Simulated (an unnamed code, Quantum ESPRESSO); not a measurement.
# Fe: work function by face, part 5 of 7

Which face of Fe holds its electrons most tightly, and does packing explain the order?

Quantum ESPRESSO 7.5; plane-wave DFT, PBE, GBRV ultrasoft pseudopotentials; geometry and cross-check by the unnamed code with PAW datasets.

So far. Step 6 (Potential by pp.x of (110)): On (110) the work function under LDA lies +0.32 eV from PBE's. Step 7 (Relaxation with the unnamed code of (100)): The relaxation lowers the energy by 8 meV an atom. Held were the atoms numbered 3; the forces quoted are those on the free ones.

### Step 10. SCF with pw.x of (100), LDA

Level of this step: plane-wave DFT, LDA, GBRV ultrasoft pseudopotentials (Quantum ESPRESSO 7.5).

100.lda.in reads:

```
&control
  prefix = '100.lda'
  outdir = './out'
  pseudo_dir = './pseudo'
  calculation = 'scf'
  tprnfor = .true.
/
&system
  ibrav = 0
  nat = 5
  ntyp = 1
  ecutwfc = 40
  ecutrho = 200
  occupations = 'smearing'
  smearing = 'mv'
  degauss = 0.02
  nspin = 2
  starting_magnetization(1) = 0.42
/
&electrons
  conv_thr = 1e-07
  mixing_beta = 0.4
  electron_maxstep = 120
  mixing_mode = 'local-TF'
/
ATOMIC_SPECIES
  Fe  55.8450  fe_lda_v1.5.uspp.F.UPF
CELL_PARAMETERS angstrom
  2.87000000000000 0.00000000000000 0.00000000000000
  0.00000000000000 2.87000000000000 0.00000000000000
  0.00000000000000 0.00000000000000 21.74000000000000
ATOMIC_POSITIONS crystal
  Fe  0.000000000000 0.000000000000 0.372043370179
  Fe  0.500000000000 0.500000000000 0.434014825566
  Fe  0.000000000000 0.000000000000 0.500000000000
  Fe  0.500000000000 0.500000000000 0.565985187776
  Fe  -0.000000000000 0.000000000000 0.627956650436
K_POINTS automatic
  10 10 1 0 0 0
```

Started as:

```
$ OMP_NUM_THREADS=1 mpirun -n 4 pw.x -nk 4 -in 100.lda.in > 100.lda.out
```

Numbers of over 12 decimals in the logs are rounded to 6 here.

The program printed:

```text
[banner, memory and clock lines left out]
Program PWSCF v.7.5 starts
[...]
Message from routine setup:
[...]
number of electrons       =        80.00
     number of Kohn-Sham states=           48
     kinetic-energy cutoff     =      40.0000  Ry
     charge density cutoff     =     200.0000  Ry
[...]
number of k points=    21  Marzari-Vanderbilt smearing, width (Ry)=  0.0200
[...]
Dense  grid:    57817 G-vectors     FFT dimensions: (  25,  25, 192)
[...]
negative rho (up, down):  3.438E-04 1.404E-04
     Starting wfcs are   65 randomized atomic wfcs
[...]
negative rho (up, down):  2.165E-02 1.253E-02
[...]
estimated scf accuracy    <      13.73888618 Ry
     total magnetization       =    15.52 Bohr mag/cell
     absolute magnetization    =    15.93 Bohr mag/cell
[...]
negative rho (up, down):  2.421E-02 2.291E-02
[...]
estimated scf accuracy    <       3.27593644 Ry
     total magnetization       =    15.20 Bohr mag/cell
     absolute magnetization    =    15.47 Bohr mag/cell
[...]
negative rho (up, down):  2.203E-02 2.028E-02
[...]
estimated scf accuracy    <       1.43752173 Ry
     total magnetization       =    13.11 Bohr mag/cell
     absolute magnetization    =    13.44 Bohr mag/cell
[...]
negative rho (up, down):  2.022E-02 1.859E-02
[...]
estimated scf accuracy    <       0.65015482 Ry
     total magnetization       =    13.59 Bohr mag/cell
     absolute magnetization    =    13.96 Bohr mag/cell
[...]
negative rho (up, down):  1.028E-02 1.032E-02
[...]
estimated scf accuracy    <       0.34803323 Ry
     total magnetization       =    13.71 Bohr mag/cell
     absolute magnetization    =    14.11 Bohr mag/cell
[...]
negative rho (up, down):  8.815E-03 8.839E-03
[...]
estimated scf accuracy    <       0.02260742 Ry
     total magnetization       =    13.13 Bohr mag/cell
     absolute magnetization    =    13.51 Bohr mag/cell
[...]
negative rho (up, down):  7.943E-03 7.987E-03
[...]
estimated scf accuracy    <       0.00484182 Ry
     total magnetization       =    13.28 Bohr mag/cell
     absolute magnetization    =    13.62 Bohr mag/cell
[...]
negative rho (up, down):  6.455E-03 6.530E-03
[...]
estimated scf accuracy    <       0.00162664 Ry
     total magnetization       =    13.26 Bohr mag/cell
     absolute magnetization    =    13.60 Bohr mag/cell
[...]
negative rho (up, down):  4.248E-03 4.391E-03
[...]
estimated scf accuracy    <       0.00095794 Ry
     total magnetization       =    13.27 Bohr mag/cell
     absolute magnetization    =    13.59 Bohr mag/cell
[...]
negative rho (up, down):  2.285E-03 2.547E-03
[...]
estimated scf accuracy    <       0.00056418 Ry
     total magnetization       =    13.27 Bohr mag/cell
     absolute magnetization    =    13.57 Bohr mag/cell
[...]
negative rho (up, down):  1.570E-03 1.912E-03
[...]
estimated scf accuracy    <       0.00011269 Ry
     total magnetization       =    13.26 Bohr mag/cell
     absolute magnetization    =    13.55 Bohr mag/cell
[...]
negative rho (up, down):  1.108E-03 1.513E-03
[...]
estimated scf accuracy    <       0.00007129 Ry
     total magnetization       =    13.26 Bohr mag/cell
     absolute magnetization    =    13.55 Bohr mag/cell
[...]
negative rho (up, down):  6.582E-04 1.113E-03
[...]
estimated scf accuracy    <       0.00015061 Ry
     total magnetization       =    13.26 Bohr mag/cell
     absolute magnetization    =    13.55 Bohr mag/cell
[...]
negative rho (up, down):  4.763E-04 9.177E-04
[...]
estimated scf accuracy    <       0.00005041 Ry
     total magnetization       =    13.26 Bohr mag/cell
     absolute magnetization    =    13.56 Bohr mag/cell
[...]
negative rho (up, down):  3.758E-04 8.098E-04
[...]
estimated scf accuracy    <       0.00000707 Ry
     total magnetization       =    13.27 Bohr mag/cell
     absolute magnetization    =    13.57 Bohr mag/cell
[...]
negative rho (up, down):  3.630E-04 7.980E-04
[...]
estimated scf accuracy    <       0.00000152 Ry
     total magnetization       =    13.26 Bohr mag/cell
     absolute magnetization    =    13.56 Bohr mag/cell
[...]
negative rho (up, down):  3.837E-04 8.170E-04
[...]
estimated scf accuracy    <       0.00000068 Ry
     total magnetization       =    13.26 Bohr mag/cell
     absolute magnetization    =    13.56 Bohr mag/cell
[...]
negative rho (up, down):  3.888E-04 8.186E-04
[...]
estimated scf accuracy    <       0.00000045 Ry
     total magnetization       =    13.26 Bohr mag/cell
     absolute magnetization    =    13.56 Bohr mag/cell
[...]
negative rho (up, down):  3.932E-04 8.224E-04
[...]
the Fermi energy is     2.9522 ev
!    total energy              =   -1251.27244712 Ry
     estimated scf accuracy    <       0.00000003 Ry
     smearing contrib. (-TS)   =       0.00145884 Ry
     internal energy E=F+TS    =   -1251.27390597 Ry
[...]
one-electron contribution =   -9283.34277981 Ry
     hartree contribution      =    4644.80134209 Ry
     xc contribution           =    -143.96958761 Ry
     ewald contribution        =    3531.23711936 Ry
     total magnetization       =    13.26 Bohr mag/cell
     absolute magnetization    =    13.56 Bohr mag/cell
     convergence has been achieved in  19 iterations
     negative rho (up, down):  3.932E-04 8.224E-04
[...]
Total force =     0.045859     Total SCF correction =     0.001297
[...]
```

Numbers from this step:

```
free energy            : -17024.4289 eV
Fermi energy           : 2.952 eV
magnetization          : 13.26 μB
absolute magnetization : 13.56 μB
site moments           : 2.903, 2.324, 2.508, 2.324, 2.903 μB
```

### Step 11. Electrostatic potential of (100)

100.lda.pot.in reads:

```
&inputpp
  prefix = '100.lda'
  outdir = './out'
  filplot = '100.lda.pot.dat'
  plot_num = 11
/
```

Started as:

```
$ OMP_NUM_THREADS=1 mpirun -n 4 pp.x -in 100.lda.pot.in > 100.lda.pot.out
```

This step gave:

- work function of the upper face: 4.221 eV
- slope of the potential above: 2.52e-4 eV/Å
- upper vacuum line continued to the top atoms, over the Fermi level: 4.219 eV
- work function of the lower face: 4.221 eV
- slope of the potential below: -1.62e-4 eV/Å
- lower vacuum line continued to the bottom atoms, over the Fermi level: 4.220 eV

On (100) the work function under LDA lies +0.37 eV from PBE's.

### Step 12. Relaxation with the unnamed code of (111)

Level of this step: plane-wave DFT, PBE, unnamed-code PAW (unnamed code).

System of this step: Fe(111), 9 layers. The cell holds 9 atoms: 9 Fe. Cell: a = 4.059 Å, b = 4.059 Å, c = 22.628 Å, α = 90.0°, β = 90.0°, γ = 60.0°. It derives from Fe. Vacuum lies along c.

input.yaml reads:

```yaml
crystal:
  lattice:
    - [4.058792924, 0.0, 0.0]
    - [2.029396462, 3.5150177809, 0.0]
    - [0.0, 0.0, 22.6279810903]
  atoms:
    - { symbol: Fe, position: [0.3333333333, 0.3333333333, 0.3535445769], spin: 2.5 }
    - { symbol: Fe, position: [0.6666666667, 0.6666666667, 0.3901584327], spin: 2.5 }
    - { symbol: Fe, position: [0.0, 0.0, 0.4267722884], spin: 2.5 }
    - { symbol: Fe, position: [0.3333333333, 0.3333333333, 0.4633861442], spin: 2.5 }
    - { symbol: Fe, position: [0.6666666667, 0.6666666667, 0.5], spin: 2.5 }
    - { symbol: Fe, position: [0.0, 0.0, 0.5366138558], spin: 2.5 }
    - { symbol: Fe, position: [0.3333333333, 0.3333333333, 0.5732277116], spin: 2.5 }
    - { symbol: Fe, position: [0.6666666667, 0.6666666667, 0.6098415673], spin: 2.5 }
    - { symbol: Fe, position: [0.0, 0.0, 0.6464554231], spin: 2.5 }
magnetization:
  spin_polarized: true
kpoints:
  mp_grid: { grid: [12, 12, 1] }
hamiltonian:
  xc: pbe
scf:
  occupations: { method: fermi_dirac, width: 0.1 }
  convergence: { dr2_threshold: 1.0e-08 }
efield:
  axis: 3
  dipole_correction: true
  ramp_position: 0.97
  ramp_width: 0.04
relax:
  f_tol: 0.01
  constraints: [{ sites: [2, 3, 4, 5, 6] }]
output:
  write_potential: true
  write_density: true
  volumetric_format: npy
```

Started as:

```
$ dft run input.yaml --threads 4 --pin off --max-ram 16384MiB --backend cpu --events-out ev --progress --plain --runs-dir out
```

The program printed:

```text
[...]
Crystal: 9 atoms, lattice volume = 322.827 Å³
Basis set: ecut = 420 eV, 6303 PW (Γ), exchange–correlation on 60×60×320 points (8 copies of the dense FFT grid, shifted against one another)
Bands: 100, of which v1, the nominal top of the filled ones, is band 72 counted from 1 (71 counted from 0)
Symmetry: 6 space group operations
k-points: 19 of 144 (time reversal used)
[...]
Starting moments: Σ|m| = 22.5 μB on 9 of 9 sites
[...]
SCF iter   1: F=—  HF=-40317.765429 eV  |F-HF|=—  |Δ(HF+E_count)|=         —  Δρ=4.18e-2 (↑1.56e-2 ↓4.18e-2)  dr2=2.35e1  dr2_m=1.43e0  M=22.189 μB ∫|m|=22.458 μB  β_m=1.00  ethr=3.10e-3  p=-0.000 e·Å  D=-2.54e-6 V/Å  ΔV_dip=0.00 eV  dr2_dipole=8.44e-9  V_vac-E_F(+/−)=7.38/7.38 eV  ⟨swp⟩=10.2  Hψ=19097  notcnv=0  defer=98
[...]
SCF iter  16: F=-40319.419052 eV  HF=-40319.419052 eV  |F-HF|=1.80e-9  |Δ(HF+E_count)|=   6.34e-9  Δρ=5.88e-7 (↑5.88e-7 ↓3.57e-7)  dr2=2.34e-9  dr2_m=2.52e-10  M=23.500 μB ∫|m|=24.524 μB  ethr=4.05e-12  p=-0.000 e·Å  D=-1.67e-6 V/Å  ΔV_dip=0.00 eV  dr2_dipole=1.25e-10  V_vac-E_F(+/−)=3.79/3.79 eV  ⟨swp⟩=6.5  Hψ=21420  notcnv=0
SCF 1 converged in 16 iterations: F = -40319.419052 eV  dr2 = 2.34e-9
[...]
relax step   1: F+E_penalty+E_count = -40319.41905216 eV  Δ(F+E_penalty+E_count) = +0.000e0 eV  max|allowed force component| = 8.588e-1 eV/Å  Δτ_max = 0.0000 Å  (16 SCF iters, accepted)
[...]
SCF iter  12: F=-40319.584780 eV  HF=-40319.584780 eV  |F-HF|=2.39e-9  |Δ(HF+E_count)|=   1.00e-9  Δρ=5.35e-7 (↑5.35e-7 ↓3.98e-7)  dr2=2.47e-9  dr2_m=4.45e-11  M=23.174 μB ∫|m|=24.154 μB  ethr=1.00e-12  p=-0.000 e·Å  D=-8.57e-7 V/Å  ΔV_dip=0.00 eV  dr2_dipole=1.88e-10  V_vac-E_F(+/−)=3.85/3.85 eV  ⟨swp⟩=5.1  Hψ=21575  notcnv=0
SCF 2 converged in 12 iterations: F = -40319.584780 eV  dr2 = 2.47e-9
[...]
relax step   2: F+E_penalty+E_count = -40319.58477962 eV  Δ(F+E_penalty+E_count) = -1.657e-1 eV  max|allowed force component| = 4.726e-1 eV/Å  Δτ_max = 0.0948 Å  (12 SCF iters, accepted)
SCF iter   1: F=—  HF=-40319.585829 eV  |F-HF|=—  |Δ(HF+E_count)|=         —  Δρ=8.40e-3 (↑6.18e-3 ↓8.40e-3)  dr2=2.48e-1  dr2_m=1.31e-1  M=22.785 μB ∫|m|=23.741 μB  β_m=1.00  ethr=1.75e-3  p=0.000 e·Å  D=3.74e-6 V/Å  ΔV_dip=-0.00 eV  dr2_dipole=3.74e-9  V_vac-E_F(+/−)=3.83/3.83 eV  ⟨swp⟩=5.1  Hψ=9432  notcnv=0  defer=209
[...]
SCF iter  13: F=-40319.637962 eV  HF=-40319.637962 eV  |F-HF|=2.35e-9  |Δ(HF+E_count)|=  2.55e-10  Δρ=5.27e-7 (↑5.27e-7 ↓4.15e-7)  dr2=2.35e-9  dr2_m=6.52e-11  M=22.660 μB ∫|m|=23.587 μB  ethr=5.03e-12  p=0.000 e·Å  D=1.93e-6 V/Å  ΔV_dip=-0.00 eV  dr2_dipole=1.21e-10  V_vac-E_F(+/−)=3.93/3.93 eV  ⟨swp⟩=6.8  Hψ=21576  notcnv=0
SCF 3 converged in 13 iterations: F = -40319.637962 eV  dr2 = 2.35e-9
relax step   3: F+E_penalty+E_count = -40319.63796174 eV  Δ(F+E_penalty+E_count) = -5.318e-2 eV  max|allowed force component| = 1.392e-1 eV/Å  Δτ_max = 0.1026 Å  (13 SCF iters, accepted)
[...]
relax step   4: F+E_penalty+E_count = -40319.64055033 eV  Δ(F+E_penalty+E_count) = -2.589e-3 eV  max|allowed force component| = 5.672e-2 eV/Å  Δτ_max = 0.0268 Å  (12 SCF iters, accepted)
SCF iter   1: F=—  HF=-40319.640591 eV  |F-HF|=—  |Δ(HF+E_count)|=         —  Δρ=5.80e-4 (↑5.01e-4 ↓5.80e-4)  dr2=6.05e-4  dr2_m=7.21e-4  M=22.765 μB ∫|m|=23.703 μB  β_m=1.00  ethr=4.74e-6  p=0.000 e·Å  D=2.41e-6 V/Å  ΔV_dip=-0.00 eV  dr2_dipole=3.95e-10  V_vac-E_F(+/−)=3.90/3.90 eV  ⟨swp⟩=2.7  Hψ=7282  notcnv=0  defer=256
[...]
SCF iter  10: F=-40319.640977 eV  HF=-40319.640977 eV  |F-HF|=5.47e-9  |Δ(HF+E_count)|=   6.39e-9  Δρ=7.83e-7 (↑7.61e-7 ↓7.83e-7)  dr2=6.40e-9  dr2_m=2.24e-10  M=22.763 μB ∫|m|=23.699 μB  ethr=6.15e-12  p=0.000 e·Å  D=2.52e-6 V/Å  ΔV_dip=-0.00 eV  dr2_dipole=3.68e-11  V_vac-E_F(+/−)=3.91/3.91 eV  ⟨swp⟩=7.1  Hψ=22053  notcnv=0
SCF 5 converged in 10 iterations: F = -40319.640977 eV  dr2 = 6.40e-9
relax step   5: F+E_penalty+E_count = -40319.64097657 eV  Δ(F+E_penalty+E_count) = -4.262e-4 eV  max|allowed force component| = 9.892e-4 eV/Å  Δτ_max = 0.0076 Å  (10 SCF iters, accepted)
[...]
SCF converged after 10 iterations
Magnetization: 22.7627 μB (83.3814 up, 60.6186 down)
Absolute magnetization: 23.7002 μB (∫|ρ↑−ρ↓|, with the PAW one-centre terms)
[...]
Per-site moments (μB) at R_I (Å): [(2.771385, 0.951758), (2.387621, 0.980941), (2.500982, 1.011355), (2.328585, 0.951758), (2.384331, 0.980941), (2.328586, 0.951758), (2.500982, 1.011355), (2.387622, 0.980941), (2.771387, 0.951758)]
Free energy (F): -40319.640977 eV
[...]
Internal energy: -40319.300670 eV  (E = F + TS)
E sigma→0 (E₀):  -40319.470823 eV
Entropy (-TS):   -0.340306 eV (-37.812 meV/atom)
Fermi energy:    3.305234 eV
Dipole field:    D = 0.000009 V/Å  (p = 0.000016 e·Å, saw-weighted, corrected)
Work function:   Φ+ = 3.9148 eV   Φ− = 3.9150 eV
[...]
--- Forces (eV/Å), atoms counted from 1 ---
  atom   1  Fe     0.00000000    -0.00000000     0.00021541
  atom   2  Fe     0.00000000     0.00000000    -0.00098923
  atom   3  Fe     0.00000000     0.00000000    -0.51443537
  atom   4  Fe     0.00000000     0.00000000     0.23711211
  atom   5  Fe     0.00000000    -0.00000000     0.00000587
  atom   6  Fe    -0.00000000    -0.00000000    -0.23710924
  atom   7  Fe    -0.00000000    -0.00000000     0.51443805
  atom   8  Fe    -0.00000000    -0.00000000     0.00097492
  atom   9  Fe    -0.00000000     0.00000000    -0.00021990
  max |Σ_I F_I| component: 7.38e-6 eV/Å
--- Band table (eV; the first three rows and the last of 38) ---
  k-point 0 ↑: bands = [... 68 lower, 2.1012, 2.1012, 2.1552, 2.1552, 2.2875, 2.2875, 2.3568, 2.4405, ... 24 higher]
  k-point 1 ↑: bands = [... 68 lower, 2.0446, 2.0829, 2.1559, 2.1848, 2.2883, 2.3102, 2.3688, 2.4320, ... 24 higher]
  k-point 2 ↑: bands = [... 68 lower, 1.9644, 2.0695, 2.1214, 2.2049, 2.2877, 2.3382, 2.3622, 2.3874, ... 24 higher]
  k-point 18 ↓: bands = [... 68 lower, 4.3561, 4.4887, 4.5900, 4.5900, 4.7925, 4.8129, 4.8129, 4.9542, ... 24 higher]
--- Relaxed structure (5 steps of the walk, 5 accepted, 0 SCFs on fresh bases) ---
  F+E_penalty+E_count = -40319.64097657 eV   max|allowed force component| = 9.892e-4 eV/Å
  atoms:
    - { symbol: Fe, position: [0.333333, 0.333333, 0.361420] }
    - { symbol: Fe, position: [0.666667, 0.666667, 0.394907] }
    - { symbol: Fe, position: [0.0, 0.0, 0.426772] }
    - { symbol: Fe, position: [0.333333, 0.333333, 0.4633861442] }
    - { symbol: Fe, position: [0.666667, 0.666667, 0.500000] }
    - { symbol: Fe, position: [0.0, 0.0, 0.536614] }
    - { symbol: Fe, position: [0.333333, 0.333333, 0.5732277116] }
    - { symbol: Fe, position: [0.666667, 0.666667, 0.605093] }
    - { symbol: Fe, position: [0, 0, 0.638580] }
```

Elapsed: 4.2 min, on 4 threads; peak memory 1.5 GiB.

Step by step:

| step | energy less that of the first step (eV) | largest force component (eV/Å) |
| --- | --- | --- |
| 1 | 0.0000 | 0.8588 |
| 2 | -0.1657 | 0.4726 |
| 3 | -0.2189 | 0.1392 |
| 4 | -0.2215 | 0.0567 |
| 5 | -0.2219 | 0.0010 |

The atoms that moved most (Å):

```
atom     dx     dy      dz  length
 Fe1  0.000  0.000   0.178   0.178
 Fe9  0.000  0.000  -0.178   0.178
 Fe2  0.000  0.000   0.107   0.107
 Fe8  0.000  0.000  -0.107   0.107
```

The relaxation lowers the energy by 25 meV an atom. Held were the atoms numbered 3, 4, 5, 6 and 7; the forces quoted are those on the free ones.

This step gave:

| Item | Value |
| --- | --- |
| free energy | -40319.6410 eV |
| energy at zero smearing | -40319.4708 eV |
| smearing term TS | 0.3403 eV |
| Fermi energy | 3.305 eV |
| magnetization | 22.76 μB |
| absolute magnetization | 23.70 μB |
| symmetry operations | 6 |
| work function of the upper face | 3.915 eV |
| work function of the lower face | 3.915 eV |
| dipole along the normal | 1.59e-5 e·Å |

(Part 5 of 7 ends here.)

[Logs are printed without paths, hosts, clocks, repeated set-up lines and the standing remarks that a program may print on its own settings, such as how far it seeks lower states.]

[Hosts, paths, dates, database ids (printed as entryN), source tags and the programs' standing remarks are cut or masked in the printed files.]

[Maps of the electrostatic potential energy from the unnamed code leave out the sawtooth potential of an applied field or a dipole correction, so their vacuum need not be flat; planar profiles and work functions include it.]
